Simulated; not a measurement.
## Be2Si (model cell, started as cuprite), mode at Γ of 91.5i cm⁻¹, pattern of space group no. 102: energy from the parent against largest atomic shift, fitted and tested on a withheld row

System: Be2Si (model cell, started as cuprite), mode at Γ of 91.5i cm⁻¹, pattern of space group no. 102, 2 Si and 4 Be in the cell. Cell as run: a = 4.925, b = 4.925, c = 4.925 Å, angles 90.0, 90.0, 90.0°, 6 atoms. From the study “Be2Si (model cell, started as cuprite): a soft mode frozen in”.

Method: DFT PBEsol, scalar-relativistic, plane waves, PAW. Settings shared by all rows: cutoff 420 eV. Each path keeps the symmetry of its pattern, so a lower phase may lie along a pattern not tried. The volume moved by more than a tenth on the k mesh of the start, so the energy gain is rough. The starting cell was built on a prototype and not taken from a measurement, so the phase need not exist.

Results; the value marked ? is withheld:

| largest atomic shift (Å) | energy from the parent (meV/atom) |
| --- | --- |
| 0 | 0.00 |
| 0.04 | -0.19 |
| 0.08 | -0.71 |
| 0.14 | -1.96 |
| 0.22 | -3.65 |
| 0.32 | -4.08 |
| 0.45 | ? |
| 0.6 | 23.51 |

Fit the rows given and predict the energy from the parent at largest atomic shift = 0.45 Å.

**Law.** Measured from the parent, where it is zero, the energy is expanded in even powers of the amplitude, as for a mode whose two signs are alike. In symbols, E = c2 u² + c4 u⁴ + c6 u⁶, with energy from the parent in meV/atom.

**Fit.** Least squares on 6 rows gives c2 = -113.058, c4 = 803.281 and c6 = -855.074.

| largest atomic shift (Å) | computed | fit | computed − fit |
| --- | --- | --- | --- |
| 0.04 | -0.19 | -0.179 | -0.011 |
| 0.08 | -0.71 | -0.691 | -0.019 |
| 0.14 | -1.96 | -1.914 | -0.046 |
| 0.22 | -3.65 | -3.687 | 0.037 |
| 0.32 | -4.08 | -4.072 | -0.008 |
| 0.6 | 23.51 | 23.510 | 0.000 |

The quadratic term is negative, so the parent is unstable along this mode; the fit's minimum lies at u = 0.284 Å, 4.34 meV/atom down.

**Prediction.** At largest atomic shift = 0.45 Å the law predicts 2.945 meV/atom. The computed value is 2.33 meV/atom, 0.615 below the prediction. The row lies between fitted rows, so this is an interpolation. The miss is 24 times the rms residual of the fit, 0.026.

So the prediction fails: the law follows the fitted rows but not this one.

Measured cost of this study's runs, whether or not they are used above (PBEsol, Be2Si, cutoff 420 eV), all on 8 threads of Arm Neoverse V2, shared host:

| run | atoms | k-mesh | q-mesh | runs | wall time |
| --- | --- | --- | --- | --- | --- |
| SCF | 6 | 4×4×4 | – | 1 | 0.81 s |
| cell relaxation | 6 | 6×6×6 | – | 2 | 1.2 to 1.5 s each |
| DFPT phonons | 6 | 6×6×6 | – | 1 | 8.6 s |
| DFPT phonons | 6 | 6×6×6 | 2×2×2 | 1 | 14 s |
| SCF | 12 | 6×6×6 | – | 25 | 0.93 to 4.5 s each |
| cell relaxation | 12 | 6×6×6 | – | 2 | 20 to 28 s each |
| SCF | 6 | 6×6×6 | – | 8 | 0.45 to 0.96 s each |

[Hosts, paths, dates, database ids (printed as entryN), source tags and the programs' standing remarks are cut or masked in the printed files.]
